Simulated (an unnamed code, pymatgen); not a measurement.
# Powder pattern of Nb4C2N

```cif
data_sample
_cell_length_a 4.43516
_cell_length_b 4.43516
_cell_length_c 8.81843
_cell_angle_alpha 90.0000
_cell_angle_beta 90.0000
_cell_angle_gamma 90.0000
_space_group_name_H-M_alt 'I4/mmm'
_space_group_IT_number 139
loop_
_space_group_symop_operation_xyz
  'x,y,z'
  '-x,-y,-z'
  '-y,x,z'
  'y,-x,-z'
  '-x,-y,z'
  'x,y,-z'
  'y,-x,z'
  '-y,x,-z'
  'x,-y,-z'
  '-x,y,z'
  '-y,-x,-z'
  'y,x,z'
  '-x,y,-z'
  'x,-y,z'
  'y,x,-z'
  '-y,-x,z'
  'x+1/2,y+1/2,z+1/2'
  '-x+1/2,-y+1/2,-z+1/2'
  '-y+1/2,x+1/2,z+1/2'
  'y+1/2,-x+1/2,-z+1/2'
  '-x+1/2,-y+1/2,z+1/2'
  'x+1/2,y+1/2,-z+1/2'
  'y+1/2,-x+1/2,z+1/2'
  '-y+1/2,x+1/2,-z+1/2'
  'x+1/2,-y+1/2,-z+1/2'
  '-x+1/2,y+1/2,z+1/2'
  '-y+1/2,-x+1/2,-z+1/2'
  'y+1/2,x+1/2,z+1/2'
  '-x+1/2,y+1/2,-z+1/2'
  'x+1/2,-y+1/2,z+1/2'
  'y+1/2,x+1/2,-z+1/2'
  '-y+1/2,-x+1/2,z+1/2'
loop_
_atom_site_label
_atom_site_type_symbol
_atom_site_fract_x
_atom_site_fract_y
_atom_site_fract_z
_atom_site_occupancy
  Nb1 Nb 0.000000 0.500000 0.000000 1
  Nb2 Nb 0.000000 0.000000 0.24096 1
  N1 N 0.000000 0.000000 0.000000 1
  C1 C 0.000000 0.500000 0.250000 1
```

The structure is made up (other elements in a known structure type) and was relaxed with DFT (r2SCAN) in that symmetry; it need not be stable.

Q: Which lines appear with neutrons of λ = 2.0775 Å between 0° and 80°, and how strong are they (all lines; no thermal factor)?

```csv
2θ (°),d (Å),I,hkl
27.252,4.4092,1.0,002
30.397,3.9623,23.3,101
38.686,3.1361,1.1,110
47.965,2.5556,3.0,112
50.168,2.4502,4.5,103
55.863,2.2176,100.0,200
56.221,2.2046,48.8,004
63.245,1.9811,0.9,202
64.931,1.9351,12.7,211
70.331,1.8036,1.0,114
78.363,1.6442,4.7,213
78.666,1.6389,8.5,105
```

The strongest lines are 200 at 55.86°, 004 at 56.22° and 101 at 30.40°. Calculated with pymatgen: kinematic powder neutron diffraction, constant wavelength, bound coherent scattering lengths of natural elements, Lorentz factor 1/(sin² θ cos θ), nuclear scattering alone.

Intensity goes as |F|² × multiplicity × Lorentz factor, with F = Σ b exp(−B s²) × Σ exp 2πi(hx + ky + lz) over the elements, s = sin θ/λ (b in fm):

| hkl | s (Å⁻¹) | Nb: b·T × phase sum | N: b·T × phase sum | C: b·T × phase sum | abs F | m | L | I |
| --- | --- | --- | --- | --- | --- | --- | --- | --- |
| 200 | 0.225 | 7.05 × (8.00) | 9.36 × (2.00) | 6.65 × (4.00) | 101.7 | 4 | 5.2 | 100.0 |
| 101 | 0.126 | 7.05 × (0.23) | 9.36 × (2.00) | 6.65 × (0.00) | 20.3 | 8 | 15.1 | 23.3 |
| 202 | 0.252 | 7.05 × (0.03) | 9.36 × (2.00) | 6.65 × (-4.00) | 7.7 | 8 | 4.3 | 0.9 |

For 200, |F| is 100 % of what all atoms in phase would give; for 202 it is 8 %.

Run times and hardware (Nb4C2N), all on 4 threads of Arm Neoverse V1, shared host:

| program | run | level | atoms | k-mesh | cutoff | wall time |
| --- | --- | --- | --- | --- | --- | --- |
| pymatgen | neutron powder pattern | – | – | – | – | 1.4 s |
| unnamed code | cell relaxation | r2SCAN | 7 | 9×9×9 | 500 eV | 54 s |

[Logs are printed without paths, hosts, clocks, repeated set-up lines and the standing remarks that a program may print on its own settings, such as how far it seeks lower states.]

[A formula made up here can match a known compound.]
